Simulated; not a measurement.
**Current across vacuum gaps: Al(100) / 3.5 Å vacuum / Al(100) and others**

Wanted: the decay constant and apparent barrier from a series of gaps about Al(100) / 3.5 Å vacuum / Al(100).

Main program and level: unnamed code; plane-wave DFT, PBEsol, PAW files; density and current solved under bias between two reservoirs (Landauer), atoms on ideal sites.

This is a report of a sequence of runs, with most program output left out.

**1. The starting structure**

The cell holds 24 atoms: 24 Al. Cell: a = 2.862 Å, b = 2.862 Å, c = 62.028 Å, α = 90.0°, β = 90.0°, γ = 90.0°. It derives from Al. Regions: left lead, 12 atoms (12 Al); right lead, 12 atoms (12 Al). Vacuum lies along c.

**2. Gap of 3.5 Å**

The density is solved on a 7×7 mesh with one point along the slab's normal, since vacuum closes the cell; the transmission takes a finer 14×14 mesh, because tunnelling weighs small parts of the zone. The current is taken at 300 K, and the energy step of 0.036 eV resolves that Fermi function; the density is filled with the wider smearing of 0.1 eV, which the coarser mesh needs. The outer part of each lead acts as a reservoir.

input.yaml reads:

```yaml
crystal:
  lattice:
    - [2.862347037, 0.0, 0.0]
    - [0.0, 2.862347037, 0.0]
    - [0.0, 0.0, 62.02767]
  atoms:
    - { symbol: Al, position: [0.0, 0.0, 0.1128528607] }
    - { symbol: Al, position: [0.5, 0.5, 0.1454832174] }
    - { symbol: Al, position: [0.0, 0.0, 0.1781135742] }
    - { symbol: Al, position: [0.5, 0.5, 0.2107439309] }
    - { symbol: Al, position: [0.0, 0.0, 0.2433742876] }
    - { symbol: Al, position: [0.5, 0.5, 0.2760046444] }
    - { symbol: Al, position: [0.0, 0.0, 0.3086350011] }
    - { symbol: Al, position: [0.5, 0.5, 0.3412653579] }
    - { symbol: Al, position: [0.0, 0.0, 0.3738957146] }
    - { symbol: Al, position: [0.5, 0.5, 0.4065260713] }
    - { symbol: Al, position: [0.0, 0.0, 0.4391564281] }
    - { symbol: Al, position: [0.5, 0.5, 0.4717867848] }
    - { symbol: Al, position: [0.5, 0.5, 0.5282132152] }
    - { symbol: Al, position: [0.0, 0.0, 0.5608435719] }
    - { symbol: Al, position: [0.5, 0.5, 0.5934739287] }
    - { symbol: Al, position: [0.0, 0.0, 0.6261042854] }
    - { symbol: Al, position: [0.5, 0.5, 0.6587346421] }
    - { symbol: Al, position: [0.0, 0.0, 0.6913649989] }
    - { symbol: Al, position: [0.5, 0.5, 0.7239953556] }
    - { symbol: Al, position: [0.0, 0.0, 0.7566257124] }
    - { symbol: Al, position: [0.5, 0.5, 0.7892560691] }
    - { symbol: Al, position: [0.0, 0.0, 0.8218864258] }
    - { symbol: Al, position: [0.5, 0.5, 0.8545167826] }
    - { symbol: Al, position: [0.0, 0.0, 0.8871471393] }
kpoints:
  mp_grid: { grid: [7, 7, 1] }
hamiltonian:
  xc: pbesol
scf:
  occupations: { method: fermi_dirac, width: 0.1 }
  max_iter: 80
output:
  current_voltage:
    leads: [[5, 7], [17, 19]]
    bias: [0.25, 0.5, 1.0]
    kmesh: [14, 14]
    de: 0.036
    electrode_ends: [11, 12]
  write_potential: true
  write_density: true
  volumetric_format: npy
  elf: true
```

Started as:

```bash
dft run input.yaml --threads 8 --pin off --max-ram 14336MiB --backend cpu --events-out ev --progress --plain --runs-dir out
```

Run time: 1.9 min. Hardware: 8 threads of Arm Neoverse V2, shared host; peak memory 3 GiB; 12 min of CPU time.

This step gave:

- free energy: -12587.6792 eV
- energy at zero smearing: -12587.5259 eV
- Fermi energy: 5.241 eV
- conductance at 0 V: 4.34e14 S/m²
- conductance at 0 V per cell: 0.4586 G₀
- current at 0.25 V: 8.59e-6 A
- voltage drop at 0.25 V: 0.1734 V
- current at 0.5 V: 1.65e-5 A
- voltage drop at 0.5 V: 0.3541 V
- current at 1 V: 3.03e-5 A
- voltage drop at 1 V: 0.7180 V
- cell area: 8.193 Å²
- I/V at the lowest positive bias, per cell: 0.4435 G₀

Cell area 8.193 Å². The current through one cell, I by bias:

```tsv
bias (V)	current through one cell, I (μA)
0.000	0
0.250	8.59
0.500	16.5
1.000	30.3
```

Curves for up to five of the biases; the window between the two Fermi levels is ±V/2. Transmission per spin, zone mean against energy, zero at the mean Fermi level; read off at these points:

```tsv
energy (eV)	0 V	0.25 V	0.5 V	1 V
-0.792	-	-	-	0.317
-0.720	-	-	-	0.340
-0.648	-	-	-	0.354
-0.612	-	-	-	0.361
-0.540	-	-	0.387	0.350
-0.468	-	-	0.393	0.351
-0.396	-	0.419	0.390	0.371
-0.360	-	0.419	0.387	0.370
-0.288	0.465	0.439	0.398	0.373
-0.216	0.490	0.442	0.441	0.390
-0.144	0.451	0.461	0.442	0.402
-0.108	0.459	0.441	0.444	0.363
-0.072	0.484	0.426	0.439	0.370
-0.036	0.481	0.433	0.445	0.391
0.000	0.441	0.446	0.427	0.397
0.036	0.454	0.448	0.430	0.427
0.108	0.468	0.453	0.398	0.425
0.144	0.516	0.451	0.412	0.412
0.216	0.503	0.447	0.430	0.385
0.288	0.435	0.449	0.447	0.395
0.360	-	0.455	0.464	0.395
0.396	-	0.471	0.461	0.400
0.468	-	-	0.459	0.405
0.540	-	-	0.460	0.435
0.612	-	-	-	0.439
0.648	-	-	-	0.445
0.720	-	-	-	0.463
0.792	-	-	-	0.481
```

Open channels of the leads at 0 V, zone mean against energy, zero at the Fermi level:

```tsv
energy (eV)	channels left	channels right
-0.288	1.62	1.62
-0.252	1.62	1.62
-0.216	1.56	1.56
-0.180	1.56	1.56
-0.144	1.58	1.58
-0.108	1.60	1.60
-0.072	1.66	1.66
-0.036	1.64	1.64
0.000	1.70	1.70
0.036	1.62	1.62
0.072	1.62	1.62
0.108	1.62	1.62
0.144	1.70	1.70
0.180	1.67	1.67
0.216	1.67	1.67
0.252	1.63	1.63
0.288	1.59	1.59
```

Table of Hartree potential energy less that at 0 V, planar mean by z:

```tsv
z (Å)	0.25 V (eV)	0.5 V (eV)	1 V (eV)
0.0	-0.00664	-0.0166	-0.0281
2.5	0.0551	0.106	0.219
5.0	0.114	0.225	0.454
7.5	0.127	0.254	0.509
10.0	0.121	0.243	0.485
12.5	0.117	0.235	0.472
15.0	0.108	0.217	0.437
17.5	0.0980	0.197	0.397
20.0	0.0919	0.188	0.376
22.5	0.0896	0.185	0.369
25.0	0.0868	0.179	0.362
27.5	0.0766	0.152	0.298
30.0	0.0589	0.114	0.216
32.5	-0.0792	-0.162	-0.327
35.0	-0.0788	-0.161	-0.333
37.5	-0.0863	-0.174	-0.353
40.0	-0.0785	-0.160	-0.330
42.5	-0.0849	-0.171	-0.347
45.0	-0.0995	-0.199	-0.401
47.5	-0.112	-0.223	-0.445
50.0	-0.118	-0.234	-0.468
52.5	-0.118	-0.233	-0.466
55.0	-0.121	-0.241	-0.479
57.5	-0.113	-0.227	-0.455
60.0	-0.0565	-0.116	-0.228
```

Electrostatic potential energy in the ca plane at fractional y = 0.000, with atoms of Al within 0.2 Å of it. With pseudopotentials it is smooth inside the atoms' cores, unlike the true potential.

Values in units of 1e0 eV, 5 rows by 16 columns, each cell a mean:
```
 4.6  6.4 -7.1 -8.9  3.9  6.5 -6.5 -8.9  3.1  6.8 -5.7 -8.8  2.2  9.0  9.4  9.5
 5.5  5.5  0.9 -2.4  5.4  5.5  1.5 -2.9  5.3  5.6  2.2 -3.2  6.5  9.2  9.5  9.5
 5.6  5.0  5.1  4.0  5.7  4.9  5.2  3.9  5.8  4.9  5.5  3.9  7.7  9.3  9.5  9.5
 5.3  5.9 -2.8 -7.1  5.1  5.9 -1.9 -7.7  4.8  6.0 -0.9 -8.2  5.2  9.1  9.5  9.5
 4.2  6.5 -7.0 -6.8  3.4  6.7 -6.8 -6.4  2.3  7.0 -6.3 -5.9  1.1  8.9  9.4  9.5
```
Columns run along c (16.0 Å, from fractional 0.71 to 0.97 of the cell; values clipped at the 3rd and 97th percentile), rows up along a (2.9 Å). Atoms in or near the plane, at fractional coordinates: Al at (0.76, 0.00), Al at (0.82, 0.00), Al at (0.89, 0.00).

Valence density in the ca plane at fractional y = 0.000, with atoms of Al within 0.2 Å of it. It is the smooth field of the valence electrons, not physical close to the nuclei.

Ten even steps from '0' (0.00 e/Å³) to '9' (0.22 e/Å³), each cell a mean:
```
86556885347875567853368765678633564100000000
87667898679976678987799776779877763100000000
88888899999888888999998888888999852100000000
88998889998889988899988889988999742100000000
88888899999888888899998888888999742100000000
87777899899887778998899877789998853100000000
87666896458976668974589766678755664100000000
86556884336865567843358755578533564200000000
```
Columns run along c (16.0 Å, from fractional 0.71 to 0.97 of the cell), rows up along a (2.9 Å). Atoms in or near the plane, at fractional coordinates: Al at (0.76, 0.00), Al at (0.82, 0.00), Al at (0.89, 0.00).

ELF in the ca plane at fractional y = 0.000, with atoms of Al within 0.2 Å of it. It is the smooth field of the valence electrons, not physical close to the nuclei.

Ten even steps from '0' (0.00) to '9' (0.80), each cell a mean:
```
64334651103653335511026533355212399852000000
75445675236754456753367654567544899741000000
76666777777766667777777666667889997521000000
77777777777777777777777777777789986420000000
77777777777777777777777777777789987421000000
76555676567765556775677655667767998631000000
65334662015654346630146543456311599742000000
64223540212643235512115432344134299852000000
```
Columns run along c (16.0 Å, from fractional 0.71 to 0.97 of the cell), rows up along a (2.9 Å). Atoms in or near the plane, at fractional coordinates: Al at (0.76, 0.00), Al at (0.82, 0.00), Al at (0.89, 0.00).

I/V at 0.25 V is 0.4435 G0 per cell.

By hand: at 1 V the transmission averages 0.391 per spin between −V/2 and V/2, so I ≈ G0 T V = 7.748×10⁻⁵ S × 0.391 × 1 V = 3.0e-5 A, against 3.0e-5 A from the program's sum.

**3. The sweep at 4.5 Å, gap 4.5 A, plane to plane**

The electrodes are moved to 4.5 Å; the physical settings stay.

The cell differs from the one that the last finished run ended in (c 62.028 → 63.028 Å).

input.yaml reads:

```yaml
crystal:
  lattice:
    - [2.862347037, 0.0, 0.0]
    - [0.0, 2.862347037, 0.0]
    - [0.0, 0.0, 63.02767]
  atoms:
    - { symbol: Al, position: [0.0, 0.0, 0.1110623318] }
    - { symbol: Al, position: [0.5, 0.5, 0.1431749738] }
    - { symbol: Al, position: [0.0, 0.0, 0.1752876157] }
    - { symbol: Al, position: [0.5, 0.5, 0.2074002577] }
    - { symbol: Al, position: [0.0, 0.0, 0.2395128997] }
    - { symbol: Al, position: [0.5, 0.5, 0.2716255416] }
    - { symbol: Al, position: [0.0, 0.0, 0.3037381836] }
    - { symbol: Al, position: [0.5, 0.5, 0.3358508255] }
    - { symbol: Al, position: [0.0, 0.0, 0.3679634675] }
    - { symbol: Al, position: [0.5, 0.5, 0.4000761094] }
    - { symbol: Al, position: [0.0, 0.0, 0.4321887514] }
    - { symbol: Al, position: [0.5, 0.5, 0.4643013933] }
    - { symbol: Al, position: [0.5, 0.5, 0.5356986067] }
    - { symbol: Al, position: [0.0, 0.0, 0.5678112486] }
    - { symbol: Al, position: [0.5, 0.5, 0.5999238906] }
    - { symbol: Al, position: [0.0, 0.0, 0.6320365325] }
    - { symbol: Al, position: [0.5, 0.5, 0.6641491745] }
    - { symbol: Al, position: [0.0, 0.0, 0.6962618164] }
    - { symbol: Al, position: [0.5, 0.5, 0.7283744584] }
    - { symbol: Al, position: [0.0, 0.0, 0.7604871003] }
    - { symbol: Al, position: [0.5, 0.5, 0.7925997423] }
    - { symbol: Al, position: [0.0, 0.0, 0.8247123843] }
    - { symbol: Al, position: [0.5, 0.5, 0.8568250262] }
    - { symbol: Al, position: [0.0, 0.0, 0.8889376682] }
kpoints:
  mp_grid: { grid: [7, 7, 1] }
hamiltonian:
  xc: pbesol
scf:
  occupations: { method: fermi_dirac, width: 0.1 }
  max_iter: 80
output:
  current_voltage:
    leads: [[5, 7], [17, 19]]
    bias: [0.25, 0.5, 1.0]
    kmesh: [14, 14]
    de: 0.036
    electrode_ends: [11, 12]
  write_potential: true
  write_density: true
  volumetric_format: npy
```

Wall time 2 min (8 threads); peak memory 3 GiB.

This step gave:

```
free energy                               : -12587.4237 eV
energy at zero smearing                   : -12587.2725 eV
Fermi energy                              : 5.113 eV
conductance at 0 V                        : 1.12e14 S/m²
conductance at 0 V per cell               : 0.1183 G₀
current at 0.25 V                         : 2.04e-6 A
voltage drop at 0.25 V                    : 0.2066 V
current at 0.5 V                          : 4.15e-6 A
voltage drop at 0.5 V                     : 0.4248 V
current at 1 V                            : 7.44e-6 A
voltage drop at 1 V                       : 0.9020 V
I/V at the lowest positive bias, per cell : 0.1053 G₀
```

Cell area 8.193 Å². The current through one cell, I by bias:

```tsv
bias (V)	current through one cell, I (μA)
0.000	0
0.250	2.04
0.500	4.15
1.000	7.44
```

I/V at 0.25 V is 0.1053 G0 per cell, against 0.4435 at 3.5 Å.

**4. The sweep at 5.5 Å, gap 5.5 A, plane to plane**

The gap changes to 5.5 Å.

The cell differs from the one that the last finished run ended in (c 63.028 → 64.028 Å).

input.yaml reads:

```yaml
crystal:
  lattice:
    - [2.862347037, 0.0, 0.0]
    - [0.0, 2.862347037, 0.0]
    - [0.0, 0.0, 64.02767]
  atoms:
    - { symbol: Al, position: [0.0, 0.0, 0.1093277328] }
    - { symbol: Al, position: [0.5, 0.5, 0.1409388316] }
    - { symbol: Al, position: [0.0, 0.0, 0.1725499304] }
    - { symbol: Al, position: [0.5, 0.5, 0.2041610291] }
    - { symbol: Al, position: [0.0, 0.0, 0.2357721279] }
    - { symbol: Al, position: [0.5, 0.5, 0.2673832267] }
    - { symbol: Al, position: [0.0, 0.0, 0.2989943254] }
    - { symbol: Al, position: [0.5, 0.5, 0.3306054242] }
    - { symbol: Al, position: [0.0, 0.0, 0.362216523] }
    - { symbol: Al, position: [0.5, 0.5, 0.3938276217] }
    - { symbol: Al, position: [0.0, 0.0, 0.4254387205] }
    - { symbol: Al, position: [0.5, 0.5, 0.4570498192] }
    - { symbol: Al, position: [0.5, 0.5, 0.5429501808] }
    - { symbol: Al, position: [0.0, 0.0, 0.5745612795] }
    - { symbol: Al, position: [0.5, 0.5, 0.6061723783] }
    - { symbol: Al, position: [0.0, 0.0, 0.637783477] }
    - { symbol: Al, position: [0.5, 0.5, 0.6693945758] }
    - { symbol: Al, position: [0.0, 0.0, 0.7010056746] }
    - { symbol: Al, position: [0.5, 0.5, 0.7326167733] }
    - { symbol: Al, position: [0.0, 0.0, 0.7642278721] }
    - { symbol: Al, position: [0.5, 0.5, 0.7958389709] }
    - { symbol: Al, position: [0.0, 0.0, 0.8274500696] }
    - { symbol: Al, position: [0.5, 0.5, 0.8590611684] }
    - { symbol: Al, position: [0.0, 0.0, 0.8906722672] }
kpoints:
  mp_grid: { grid: [7, 7, 1] }
hamiltonian:
  xc: pbesol
scf:
  occupations: { method: fermi_dirac, width: 0.1 }
  max_iter: 80
output:
  current_voltage:
    leads: [[5, 7], [17, 19]]
    bias: [0.25, 0.5, 1.0]
    kmesh: [14, 14]
    de: 0.036
    electrode_ends: [11, 12]
  write_potential: true
  write_density: true
  volumetric_format: npy
```

It took 2 min on 8 threads; peak memory 3 GiB.

This step gave:

```
free energy                               : -12587.3563 eV
energy at zero smearing                   : -12587.2038 eV
Fermi energy                              : 4.977 eV
conductance at 0 V                        : 1.47e13 S/m²
conductance at 0 V per cell               : 0.01557 G₀
current at 0.25 V                         : 3.59e-7 A
voltage drop at 0.25 V                    : 0.2377 V
current at 0.5 V                          : 7.58e-7 A
voltage drop at 0.5 V                     : 0.4812 V
current at 1 V                            : 1.36e-6 A
voltage drop at 1 V                       : 0.9810 V
I/V at the lowest positive bias, per cell : 0.01855 G₀
```

Cell area 8.193 Å². Table of current through one cell, I by bias:

```tsv
bias (V)	current through one cell, I (μA)
0.000	0
0.250	0.359
0.500	0.758
1.000	1.36
```

I/V at 0.25 V is 0.01855 G0 per cell, against 0.1053 at 4.5 Å.

**5. Gap of 6.5 Å, plane to plane**

The gap changes to 6.5 Å.

The cell differs from the one that the last finished run ended in (c 64.028 → 65.028 Å).

input.yaml reads:

```yaml
crystal:
  lattice:
    - [2.862347037, 0.0, 0.0]
    - [0.0, 2.862347037, 0.0]
    - [0.0, 0.0, 65.02767]
  atoms:
    - { symbol: Al, position: [0.0, 0.0, 0.1076464834] }
    - { symbol: Al, position: [0.5, 0.5, 0.1387714645] }
    - { symbol: Al, position: [0.0, 0.0, 0.1698964456] }
    - { symbol: Al, position: [0.5, 0.5, 0.2010214267] }
    - { symbol: Al, position: [0.0, 0.0, 0.2321464078] }
    - { symbol: Al, position: [0.5, 0.5, 0.2632713889] }
    - { symbol: Al, position: [0.0, 0.0, 0.29439637] }
    - { symbol: Al, position: [0.5, 0.5, 0.3255213511] }
    - { symbol: Al, position: [0.0, 0.0, 0.3566463322] }
    - { symbol: Al, position: [0.5, 0.5, 0.3877713134] }
    - { symbol: Al, position: [0.0, 0.0, 0.4188962945] }
    - { symbol: Al, position: [0.5, 0.5, 0.4500212756] }
    - { symbol: Al, position: [0.5, 0.5, 0.5499787244] }
    - { symbol: Al, position: [0.0, 0.0, 0.5811037055] }
    - { symbol: Al, position: [0.5, 0.5, 0.6122286866] }
    - { symbol: Al, position: [0.0, 0.0, 0.6433536678] }
    - { symbol: Al, position: [0.5, 0.5, 0.6744786489] }
    - { symbol: Al, position: [0.0, 0.0, 0.70560363] }
    - { symbol: Al, position: [0.5, 0.5, 0.7367286111] }
    - { symbol: Al, position: [0.0, 0.0, 0.7678535922] }
    - { symbol: Al, position: [0.5, 0.5, 0.7989785733] }
    - { symbol: Al, position: [0.0, 0.0, 0.8301035544] }
    - { symbol: Al, position: [0.5, 0.5, 0.8612285355] }
    - { symbol: Al, position: [0.0, 0.0, 0.8923535166] }
kpoints:
  mp_grid: { grid: [7, 7, 1] }
hamiltonian:
  xc: pbesol
scf:
  occupations: { method: fermi_dirac, width: 0.1 }
  max_iter: 80
output:
  current_voltage:
    leads: [[5, 7], [17, 19]]
    bias: [0.25, 0.5, 1.0]
    kmesh: [14, 14]
    de: 0.036
    electrode_ends: [11, 12]
  write_potential: true
  write_density: true
  volumetric_format: npy
```

Run time: 2 min. Hardware: 8 threads; peak memory 3 GiB; 13 min of CPU time.

Numbers from this step:

| Item | Value |
| --- | --- |
| free energy | -12587.3454 eV |
| energy at zero smearing | -12587.1926 eV |
| Fermi energy | 4.839 eV |
| conductance at 0 V | 1.87e12 S/m² |
| conductance at 0 V per cell | 0.001976 G₀ |
| current at 0.25 V | 4.47e-8 A |
| voltage drop at 0.25 V | 0.2470 V |
| current at 0.5 V | 9.19e-8 A |
| voltage drop at 0.5 V | 0.4947 V |
| current at 1 V | 1.67e-7 A |
| voltage drop at 1 V | 0.9917 V |
| I/V at the lowest positive bias, per cell | 0.002307 G₀ |

Cell area 8.193 Å². The current through one cell, I by bias:

```tsv
bias (V)	current through one cell, I (nA)
0.000	0
0.250	44.7
0.500	91.9
1.000	167
```

I/V at 0.25 V is 0.002307 G0 per cell, against 0.01855 at 5.5 Å.

By hand for the two widest gaps: β = ln(0.0185/0.00231) / (6.5 − 5.5) Å = 2.08 Å⁻¹, and ħ²β²/8m = 0.9525 eV Å² × β² = 4.14 eV.

**6. All levels side by side**

Times are for 8 threads of Arm Neoverse V2, shared host. Results by setting:

```tsv
no.	gap (A, plane to plane)	I/V at the lowest positive bias, per cell (G₀)	current at 0.25 V (A)	current at 0.5 V (A)	time	memory (GiB)
1	3.5	0.4435	8.59e-6	1.65e-5	1.9 min	3.0
2	4.5	0.1053	2.04e-6	4.15e-6	2 min	3.0
3	5.5	0.01855	3.59e-7	7.58e-7	2 min	3.0
4	6.5	0.002307	4.47e-8	9.19e-8	2 min	3.0
```

The runs together. Table of transmission per spin at 0 V, zone mean by energy, zero at the Fermi level:

```tsv
energy (eV)	3.5	4.5	5.5	6.5
-0.288	0.465	0.0863	0.0175	0.00144
-0.252	0.459	0.117	0.0424	0.00334
-0.216	0.490	0.0868	0.0197	0.0417
-0.180	0.441	0.0819	0.0210	0.0238
-0.144	0.451	0.0844	0.0516	0.00235
-0.108	0.459	0.0887	0.0171	0.00170
-0.072	0.484	0.0961	0.0140	0.00167
-0.036	0.481	0.0972	0.0136	0.00169
0.000	0.441	0.134	0.0145	0.00182
0.036	0.454	0.124	0.0157	0.00197
0.072	0.458	0.135	0.0184	0.00221
0.108	0.468	0.109	0.0272	0.00285
0.144	0.516	0.107	0.0483	0.00656
0.180	0.497	0.113	0.0469	0.0229
0.216	0.503	0.111	0.0386	0.0448
0.252	0.431	0.119	0.0431	0.00900
0.288	0.435	0.125	0.0469	0.00326
```

**7. Outcome**

```yaml
i_v_at_0p25_v_gap_3p5_a: 0.4435 G0 per cell
i_v_at_0p25_v_gap_4p5_a: 0.1053 G0 per cell
i_v_at_0p25_v_gap_5p5_a: 0.01855 G0 per cell
i_v_at_0p25_v_gap_6p5_a: 0.002307 G0 per cell
decay_constant_beta_over_all_gaps: 1.75 Å⁻¹
decay_constant_beta_between_the_two_widest_gaps: 2.08 Å⁻¹
apparent_barrier_2beta_2_8m_from_the_widest_gaps: 4.14 eV
```

In words: Between the two widest gaps the current (at 0.25 V) falls by a factor of 8.0 per ångström (β = 2.1 Å⁻¹), an apparent barrier of 4.1 eV. The gaps are counted from plane to plane of nuclei. Over all gaps β is 1.8 Å⁻¹, lower, since the current saturates towards contact (0.44 G0 per cell at 3.5 Å). An apparent barrier under the work function is expected while the two surface potentials overlap. At 1 V the share of the bias that falls between the cuts in the two leads rises from 72 % at 3.5 Å to 99.2 % at 6.5 Å. On every other k-point the current at 5.5 Å differs by up to 47 % (at 0.25 V), so the mesh isn't converged.

[Logs are printed without paths, hosts, clocks, repeated set-up lines and the standing remarks that a program may print on its own settings, such as how far it seeks lower states.]

[Hosts, paths, dates, database ids (printed as entryN), source tags and the programs' standing remarks are cut or masked in the printed files.]
